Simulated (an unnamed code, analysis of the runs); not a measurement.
# Conductance against twist: 4,4'-biphenylene with isocyanide ends, rings twisted by 0 degrees, between Cu (111) faces with adatoms, and onwards, part 2 of 3

Wanted: G at twists from flat to perpendicular.

unnamed code; DFT PBE, plane waves, PAW; transmission of a junction between electrodes.

So far, conductance at 300 K, interpolated from T(E) (G₀): step 3 (Landauer integrals) 0.0356.

## Step 4: Transmission between the leads, twist 20 degree

This step: DFT PBE, plane waves, PAW; transmission of a junction between electrodes (unnamed code).

One ring is turned to 20°, with its anchor, and the junction is built anew at the same bond lengths.

input.yaml reads:

```yaml
crystal:
  lattice:
    - [7.7003928471, 0.0, 0.0]
    - [3.8501964236, 6.6687358247, 0.0]
    - [0.0, 0.0, 28.4679397667]
  atoms:
    - { symbol: Cu, position: [0.833333333, 0.833333333, 0.0] }
    - { symbol: Cu, position: [0.833333333, 0.166666667, 0.0] }
    - { symbol: Cu, position: [0.833333333, 0.5, 0.0] }
    - { symbol: Cu, position: [0.166666667, 0.833333333, 0.0] }
    - { symbol: Cu, position: [0.166666667, 0.166666667, 0.0] }
    - { symbol: Cu, position: [0.166666667, 0.5, 0.0] }
    - { symbol: Cu, position: [0.5, 0.833333333, 0.0] }
    - { symbol: Cu, position: [0.5, 0.166666667, 0.0] }
    - { symbol: Cu, position: [0.5, 0.5, 0.0] }
    - { symbol: Cu, position: [0.944444444, 0.944444444, 0.073619008] }
    - { symbol: Cu, position: [0.944444444, 0.277777778, 0.073619008] }
    - { symbol: Cu, position: [0.944444444, 0.611111111, 0.073619008] }
    - { symbol: Cu, position: [0.277777778, 0.944444444, 0.073619008] }
    - { symbol: Cu, position: [0.277777778, 0.277777778, 0.073619008] }
    - { symbol: Cu, position: [0.277777778, 0.611111111, 0.073619008] }
    - { symbol: Cu, position: [0.611111111, 0.944444444, 0.073619008] }
    - { symbol: Cu, position: [0.611111111, 0.277777778, 0.073619008] }
    - { symbol: Cu, position: [0.611111111, 0.611111111, 0.073619008] }
    - { symbol: Cu, position: [0.055555556, 0.055555556, 0.147238015] }
    - { symbol: Cu, position: [0.055555556, 0.388888889, 0.147238015] }
    - { symbol: Cu, position: [0.055555556, 0.722222222, 0.147238015] }
    - { symbol: Cu, position: [0.388888889, 0.055555556, 0.147238015] }
    - { symbol: Cu, position: [0.388888889, 0.388888889, 0.147238015] }
    - { symbol: Cu, position: [0.388888889, 0.722222222, 0.147238015] }
    - { symbol: Cu, position: [0.722222222, 0.055555556, 0.147238015] }
    - { symbol: Cu, position: [0.722222222, 0.388888889, 0.147238015] }
    - { symbol: Cu, position: [0.722222222, 0.722222222, 0.147238015] }
    - { symbol: Cu, position: [0.5, 0.5, 0.215703693] }
    - { symbol: C, position: [0.500001554, 0.499999918, 0.285845755] }
    - { symbol: "N", position: [0.500002466, 0.499999869, 0.327014023] }
    - { symbol: C, position: [0.500003406, 0.499999909, 0.375767096] }
    - { symbol: C, position: [0.681728717, 0.416576314, 0.399692039] }
    - { symbol: C, position: [0.681022231, 0.416968817, 0.448773749] }
    - { symbol: C, position: [0.500005234, 0.499997913, 0.474138645] }
    - { symbol: C, position: [0.31898726, 0.58302878, 0.448774093] }
    - { symbol: C, position: [0.318279003, 0.583423159, 0.399692392] }
    - { symbol: C, position: [0.500005751, 0.499995844, 0.52586137] }
    - { symbol: C, position: [0.66718352, 0.47698767, 0.55122623] }
    - { symbol: C, position: [0.667802112, 0.476976776, 0.600307936] }
    - { symbol: C, position: [0.50000462, 0.499995396, 0.624232905] }
    - { symbol: C, position: [0.332208038, 0.523013483, 0.600307645] }
    - { symbol: C, position: [0.332827768, 0.523002943, 0.551225952] }
    - { symbol: "N", position: [0.500003439, 0.499996445, 0.672985962] }
    - { symbol: C, position: [0.500002167, 0.49999776, 0.714154245] }
    - { symbol: H, position: [0.822616786, 0.351492388, 0.38057629] }
    - { symbol: H, position: [0.823712901, 0.349980764, 0.467329859] }
    - { symbol: H, position: [0.176297318, 0.650015873, 0.467330489] }
    - { symbol: H, position: [0.17739025, 0.648507393, 0.380576918] }
    - { symbol: H, position: [0.798201911, 0.460621792, 0.532670055] }
    - { symbol: H, position: [0.797690188, 0.459599613, 0.619423684] }
    - { symbol: H, position: [0.20231936, 0.540390505, 0.619423143] }
    - { symbol: H, position: [0.201809692, 0.539369294, 0.532669566] }
    - { symbol: Cu, position: [0.5, 0.5, 0.784296307] }
    - { symbol: Cu, position: [0.277777778, 0.277777778, 0.852761985] }
    - { symbol: Cu, position: [0.277777778, 0.611111111, 0.852761985] }
    - { symbol: Cu, position: [0.277777778, 0.944444444, 0.852761985] }
    - { symbol: Cu, position: [0.611111111, 0.277777778, 0.852761985] }
    - { symbol: Cu, position: [0.611111111, 0.611111111, 0.852761985] }
    - { symbol: Cu, position: [0.611111111, 0.944444444, 0.852761985] }
    - { symbol: Cu, position: [0.944444444, 0.277777778, 0.852761985] }
    - { symbol: Cu, position: [0.944444444, 0.611111111, 0.852761985] }
    - { symbol: Cu, position: [0.944444444, 0.944444444, 0.852761985] }
    - { symbol: Cu, position: [0.388888889, 0.388888889, 0.926380992] }
    - { symbol: Cu, position: [0.388888889, 0.722222222, 0.926380992] }
    - { symbol: Cu, position: [0.388888889, 0.055555556, 0.926380992] }
    - { symbol: Cu, position: [0.722222222, 0.388888889, 0.926380992] }
    - { symbol: Cu, position: [0.722222222, 0.722222222, 0.926380992] }
    - { symbol: Cu, position: [0.722222222, 0.055555556, 0.926380992] }
    - { symbol: Cu, position: [0.055555556, 0.388888889, 0.926380992] }
    - { symbol: Cu, position: [0.055555556, 0.722222222, 0.926380992] }
    - { symbol: Cu, position: [0.055555556, 0.055555556, 0.926380992] }
kpoints:
  mp_grid: { grid: [4, 4, 1] }
scf:
  occupations: { method: fermi_dirac, width: 0.1 }
hamiltonian:
  xc: pbe
output:
  transmission: { leads: [[62, 8]], e_range: [-1.0, 1.0], de: 0.05, kmesh: [4, 4] }
  dos: { projected: true, e_range: [-5, 4] }
  write_potential: true
  write_density: true
  volumetric_format: npy
```

Command:

```console
$ dft run input.yaml --threads 16 --pin off --max-ram 61440MiB --backend cuda --events-out ev --progress --plain --runs-dir out --max-vram 78GiB
```

Numbers of over 12 decimals in the logs are rounded to 6 here.

The program printed:

```text
[...]
GPU FFT provider: cuFFT
GPU libraries: cuBLAS 13.8.1, cuFFT 12.4.0, cuSOLVER 12.3.2
[...]
Crystal: 71 atoms, lattice volume = 1461.882 Å³
Basis set: ecut = 420 eV, 28517 PW (Γ)
Bands: 581, of which v1, the nominal top of the filled ones, is band 484 counted from 1 (483 counted from 0)
Symmetry: 1 space group operations
[...]
k-points: 10 of 16 (time reversal used)
[...]
k-point 9: bands = [... 480 lower, 5.2351, 5.2790, 5.4088, 5.5562, 5.5641, 5.5734, 5.5814, 5.6831, ... 93 higher]
--- Transmission ---
  basis      : 451 plane waves across, 36 finite elements along
  points     : 10, standing for a mesh of 4 x 4
  on the GPU : 10 of these points
[...]
channels       : 7.312500e0 a spin
[...]
junction   : crystal 0 to crystal 0, 0.35 to 26.72 Å
    transmission   : 2.335601e-2 a spin
[...]
[key lines of the parts left out:]
SCF converged after 16 iterations
Free energy (F): -315779.468478 eV
Fermi energy:    5.381208 eV
```

Wall time 37 s (1 × NVIDIA GB200 with 16 threads of Arm Neoverse V2, shared host); peak memory 7.4 GiB; 4.2 min of CPU time.

The transmission, one spin by energy, zero at the Fermi level:

```csv
energy (eV),"transmission, one spin"
-1.000,2.3e-4
-0.950,2.5e-4
-0.850,3.0e-4
-0.800,3.2e-4
-0.700,4.0e-4
-0.650,4.6e-4
-0.600,5.3e-4
-0.500,7.9e-4
-0.450,1.0e-3
-0.400,0.00125
-0.300,0.00210
-0.250,0.00291
-0.150,0.00613
-0.100,0.00966
-0.050,0.0183
0.000,0.0234
0.050,0.0434
0.100,0.0963
0.150,0.289
0.200,0.788
0.250,0.643
0.300,0.250
0.400,0.0928
0.450,0.0723
0.500,0.0623
0.600,0.0573
0.650,0.0588
0.700,0.0640
0.800,0.0874
0.850,0.114
0.950,0.124
1.000,0.160
```

The transmission at the computed energy nearest the Fermi level is 0.0234. The lead's Hamiltonian steps by 45.8 meV, which the program calls too much for a lead.

## Step 5: Conductance and thermopower from T(E)

This step: Landauer integrals over the computed T(E), interpolated linearly between its energies (analysis of the runs above).

## Step 6: The open system, twist 40 degree

This step: DFT PBE, plane waves, PAW; transmission of a junction between electrodes (unnamed code).

One ring is turned to 40°, with its anchor, and the junction is built anew at the same bond lengths.

input.yaml, as its differences from that of step 4:

```diff
@@ -4,3 +4,3 @@
     - [3.8501964236, 6.6687358247, 0.0]
-    - [0.0, 0.0, 28.4679397667]
+    - [0.0, 0.0, 28.4679397666]
   atoms:
@@ -34,26 +34,26 @@
     - { symbol: Cu, position: [0.5, 0.5, 0.215703693] }
-    - { symbol: C, position: [0.500001554, 0.499999918, 0.285845755] }
-    - { symbol: "N", position: [0.500002466, 0.499999869, 0.327014023] }
-    - { symbol: C, position: [0.500003406, 0.499999909, 0.375767096] }
-    - { symbol: C, position: [0.681728717, 0.416576314, 0.399692039] }
-    - { symbol: C, position: [0.681022231, 0.416968817, 0.448773749] }
-    - { symbol: C, position: [0.500005234, 0.499997913, 0.474138645] }
-    - { symbol: C, position: [0.31898726, 0.58302878, 0.448774093] }
-    - { symbol: C, position: [0.318279003, 0.583423159, 0.399692392] }
-    - { symbol: C, position: [0.500005751, 0.499995844, 0.52586137] }
-    - { symbol: C, position: [0.66718352, 0.47698767, 0.55122623] }
-    - { symbol: C, position: [0.667802112, 0.476976776, 0.600307936] }
-    - { symbol: C, position: [0.50000462, 0.499995396, 0.624232905] }
-    - { symbol: C, position: [0.332208038, 0.523013483, 0.600307645] }
-    - { symbol: C, position: [0.332827768, 0.523002943, 0.551225952] }
-    - { symbol: "N", position: [0.500003439, 0.499996445, 0.672985962] }
-    - { symbol: C, position: [0.500002167, 0.49999776, 0.714154245] }
-    - { symbol: H, position: [0.822616786, 0.351492388, 0.38057629] }
-    - { symbol: H, position: [0.823712901, 0.349980764, 0.467329859] }
-    - { symbol: H, position: [0.176297318, 0.650015873, 0.467330489] }
-    - { symbol: H, position: [0.17739025, 0.648507393, 0.380576918] }
-    - { symbol: H, position: [0.798201911, 0.460621792, 0.532670055] }
-    - { symbol: H, position: [0.797690188, 0.459599613, 0.619423684] }
-    - { symbol: H, position: [0.20231936, 0.540390505, 0.619423143] }
-    - { symbol: H, position: [0.201809692, 0.539369294, 0.532669566] }
+    - { symbol: C, position: [0.500001995, 0.500000078, 0.285845755] }
+    - { symbol: "N", position: [0.500003166, 0.500000124, 0.327014023] }
+    - { symbol: C, position: [0.500004413, 0.500000276, 0.375767096] }
+    - { symbol: C, position: [0.681729874, 0.416576736, 0.399691973] }
+    - { symbol: C, position: [0.681023697, 0.416969352, 0.448773683] }
+    - { symbol: C, position: [0.500006859, 0.499998505, 0.474138645] }
+    - { symbol: C, position: [0.318988726, 0.583029315, 0.448774158] }
+    - { symbol: C, position: [0.31828016, 0.583423581, 0.399692458] }
+    - { symbol: C, position: [0.500007702, 0.499996555, 0.52586137] }
+    - { symbol: C, position: [0.63317805, 0.53985638, 0.551226278] }
+    - { symbol: C, position: [0.633641148, 0.54008848, 0.600307984] }
+    - { symbol: C, position: [0.500006357, 0.499995975, 0.624232905] }
+    - { symbol: C, position: [0.366372784, 0.459903041, 0.600307597] }
+    - { symbol: C, position: [0.366837267, 0.460135618, 0.551225904] }
+    - { symbol: "N", position: [0.500004728, 0.499996889, 0.672985962] }
+    - { symbol: C, position: [0.500002979, 0.49999804, 0.714154245] }
+    - { symbol: H, position: [0.822617822, 0.351492766, 0.380576173] }
+    - { symbol: H, position: [0.823714483, 0.349981341, 0.467329742] }
+    - { symbol: H, position: [0.1762989, 0.65001645, 0.467330605] }
+    - { symbol: H, position: [0.177391287, 0.648507771, 0.380577035] }
+    - { symbol: H, position: [0.736886982, 0.572988923, 0.53267014] }
+    - { symbol: H, position: [0.736910256, 0.571624781, 0.619423769] }
+    - { symbol: H, position: [0.263103019, 0.42836649, 0.619423058] }
+    - { symbol: H, position: [0.263128639, 0.427003595, 0.532669481] }
     - { symbol: Cu, position: [0.5, 0.5, 0.784296307] }
```

The program printed:

```text
[...]
GPU FFT provider: cuFFT
GPU libraries: cuBLAS 13.8.1, cuFFT 12.4.0, cuSOLVER 12.3.2
[...]
Crystal: 71 atoms, lattice volume = 1461.882 Å³
Basis set: ecut = 420 eV, 28517 PW (Γ)
Bands: 581, of which v1, the nominal top of the filled ones, is band 484 counted from 1 (483 counted from 0)
Symmetry: 1 space group operations
[...]
k-points: 10 of 16 (time reversal used)
[...]
k-point 9: bands = [... 480 lower, 5.2767, 5.3206, 5.4672, 5.5990, 5.6034, 5.6156, 5.6216, 5.7155, ... 93 higher]
--- Transmission ---
  basis      : 451 plane waves across, 36 finite elements along
  points     : 10, standing for a mesh of 4 x 4
  on the GPU : 10 of these points
[...]
channels       : 7.312500e0 a spin
[...]
junction   : crystal 0 to crystal 0, 0.35 to 26.72 Å
    transmission   : 1.893261e-2 a spin
[...]
[key lines of the parts left out:]
SCF converged after 17 iterations
Free energy (F): -315779.474487 eV
Fermi energy:    5.424212 eV
```

Elapsed: 37 s, on 1 × NVIDIA GB200 with 16 threads; peak memory 7.4 GiB; 4.2 min of CPU time.

Transmission, one spin against energy, zero at the Fermi level:

energy (eV), transmission, one spin and a bar:
```
   -1.000      0.000 
   -0.900      0.000 
   -0.800      0.000 
   -0.700      0.000 
   -0.600      0.000 
   -0.500      0.001 
   -0.450      0.001 
   -0.350      0.001 
   -0.250      0.002 
   -0.150      0.005 
   -0.050      0.015 #
    0.000      0.019 #
    0.050      0.034 #
    0.150      0.195 #######
    0.250      0.868 ##############################
    0.350      0.192 #######
    0.450      0.100 ###
    0.500      0.088 ###
    0.600      0.085 ###
    0.700      0.106 ####
    0.800      0.165 ######
    0.900      0.242 ########
    1.000      0.503 #################
```

The transmission at the computed energy nearest the Fermi level is 0.0189. The lead's Hamiltonian steps by 45.8 meV, which the program calls too much for a lead.

## Step 7: Conductance and thermopower from T(E)

This step: Landauer integrals over the computed T(E), interpolated linearly between its energies (analysis of the runs above).

## Step 8: Transmission between the leads, twist 60 degree

This step: DFT PBE, plane waves, PAW; transmission of a junction between electrodes (unnamed code).

One ring is turned to 60°, with its anchor, and the junction is built anew at the same bond lengths.

input.yaml, as its differences from that of step 6:

```diff
@@ -4,3 +4,3 @@
     - [3.8501964236, 6.6687358247, 0.0]
-    - [0.0, 0.0, 28.4679397666]
+    - [0.0, 0.0, 28.4679397665]
   atoms:
@@ -34,26 +34,26 @@
     - { symbol: Cu, position: [0.5, 0.5, 0.215703693] }
-    - { symbol: C, position: [0.500001995, 0.500000078, 0.285845755] }
-    - { symbol: "N", position: [0.500003166, 0.500000124, 0.327014023] }
-    - { symbol: C, position: [0.500004413, 0.500000276, 0.375767096] }
-    - { symbol: C, position: [0.681729874, 0.416576736, 0.399691973] }
-    - { symbol: C, position: [0.681023697, 0.416969352, 0.448773683] }
-    - { symbol: C, position: [0.500006859, 0.499998505, 0.474138645] }
-    - { symbol: C, position: [0.318988726, 0.583029315, 0.448774158] }
-    - { symbol: C, position: [0.31828016, 0.583423581, 0.399692458] }
-    - { symbol: C, position: [0.500007702, 0.499996555, 0.52586137] }
-    - { symbol: C, position: [0.63317805, 0.53985638, 0.551226278] }
-    - { symbol: C, position: [0.633641148, 0.54008848, 0.600307984] }
-    - { symbol: C, position: [0.500006357, 0.499995975, 0.624232905] }
-    - { symbol: C, position: [0.366372784, 0.459903041, 0.600307597] }
-    - { symbol: C, position: [0.366837267, 0.460135618, 0.551225904] }
-    - { symbol: "N", position: [0.500004728, 0.499996889, 0.672985962] }
-    - { symbol: C, position: [0.500002979, 0.49999804, 0.714154245] }
-    - { symbol: H, position: [0.822617822, 0.351492766, 0.380576173] }
-    - { symbol: H, position: [0.823714483, 0.349981341, 0.467329742] }
-    - { symbol: H, position: [0.1762989, 0.65001645, 0.467330605] }
-    - { symbol: H, position: [0.177391287, 0.648507771, 0.380577035] }
-    - { symbol: H, position: [0.736886982, 0.572988923, 0.53267014] }
-    - { symbol: H, position: [0.736910256, 0.571624781, 0.619423769] }
-    - { symbol: H, position: [0.263103019, 0.42836649, 0.619423058] }
-    - { symbol: H, position: [0.263128639, 0.427003595, 0.532669481] }
+    - { symbol: C, position: [0.500002259, 0.500000435, 0.285845755] }
+    - { symbol: "N", position: [0.500003585, 0.500000691, 0.327014023] }
+    - { symbol: C, position: [0.500005015, 0.500001091, 0.375767096] }
+    - { symbol: C, position: [0.681730566, 0.416577672, 0.399691932] }
+    - { symbol: C, position: [0.681024574, 0.416970538, 0.448773642] }
+    - { symbol: C, position: [0.500007831, 0.499999821, 0.474138645] }
+    - { symbol: C, position: [0.318989603, 0.583030501, 0.448774199] }
+    - { symbol: C, position: [0.318280852, 0.583424518, 0.399692499] }
+    - { symbol: C, position: [0.500008868, 0.499998134, 0.52586137] }
+    - { symbol: C, position: [0.583109473, 0.59791823, 0.551226306] }
+    - { symbol: C, position: [0.583361193, 0.598365244, 0.600308012] }
+    - { symbol: C, position: [0.500007417, 0.499997321, 0.624232905] }
+    - { symbol: C, position: [0.416655047, 0.401629207, 0.600307569] }
+    - { symbol: C, position: [0.416908287, 0.402076934, 0.551225876] }
+    - { symbol: "N", position: [0.500005509, 0.499997903, 0.672985962] }
+    - { symbol: C, position: [0.500003472, 0.499998679, 0.714154245] }
+    - { symbol: H, position: [0.822618443, 0.351493605, 0.3805761] }
+    - { symbol: H, position: [0.82371543, 0.349982622, 0.467329669] }
+    - { symbol: H, position: [0.176299847, 0.650017731, 0.467330678] }
+    - { symbol: H, position: [0.177391907, 0.64850861, 0.380577108] }
+    - { symbol: H, position: [0.647000129, 0.676552952, 0.532670189] }
+    - { symbol: H, position: [0.647555543, 0.675011231, 0.619423819] }
+    - { symbol: H, position: [0.352460043, 0.324982822, 0.619423009] }
+    - { symbol: H, position: [0.353017909, 0.323442781, 0.532669431] }
     - { symbol: Cu, position: [0.5, 0.5, 0.784296307] }
```

The program printed:

```text
[...]
GPU FFT provider: cuFFT
GPU libraries: cuBLAS 13.8.1, cuFFT 12.4.0, cuSOLVER 12.3.2
[...]
Crystal: 71 atoms, lattice volume = 1461.882 Å³
Basis set: ecut = 420 eV, 28517 PW (Γ)
Bands: 581, of which v1, the nominal top of the filled ones, is band 484 counted from 1 (483 counted from 0)
Symmetry: 1 space group operations
[...]
k-points: 10 of 16 (time reversal used)
[...]
k-point 9: bands = [... 480 lower, 5.3323, 5.3756, 5.5366, 5.6518, 5.6557, 5.6719, 5.6784, 5.7697, ... 93 higher]
--- Transmission ---
  basis      : 451 plane waves across, 36 finite elements along
  points     : 10, standing for a mesh of 4 x 4
  on the GPU : 10 of these points
[...]
channels       : 7.312500e0 a spin
[...]
junction   : crystal 0 to crystal 0, 0.35 to 26.72 Å
    transmission   : 1.161954e-2 a spin
[...]
[key lines of the parts left out:]
SCF converged after 18 iterations
Free energy (F): -315779.398663 eV
Fermi energy:    5.481135 eV
```

It took 39 s on 1 × NVIDIA GB200 with 16 threads; peak memory 7.4 GiB.

The transmission at the computed energy nearest the Fermi level is 0.0116. The lead's Hamiltonian steps by 45.8 meV, which the program calls too much for a lead.

## Step 9: Conductance and thermopower from T(E)

This step: Landauer integrals over the computed T(E), interpolated linearly between its energies (analysis of the runs above).

T(E) held rigid; rough near sharp steps of T(E). The conductance at 300 K by shift of the leads' level:

```csv
shift of the leads' level (eV),conductance at 300 K (G₀)
-0.200,0.00232
-0.150,0.00356
-0.100,0.00573
-0.050,0.00920
0.000,0.0152
0.050,0.0296
0.100,0.0678
0.150,0.168
0.200,0.371
0.250,0.592
0.300,0.607
0.350,0.432
0.400,0.278
0.450,0.204
0.500,0.182
0.550,0.190
0.600,0.227
0.650,0.300
```

(Continued in part 3 of 3.)

[Logs are printed without paths, hosts, clocks, repeated set-up lines and the standing remarks that a program may print on its own settings, such as how far it seeks lower states.]

[Hosts, paths, dates, database ids (printed as entryN), source tags and the programs' standing remarks are cut or masked in the printed files.]
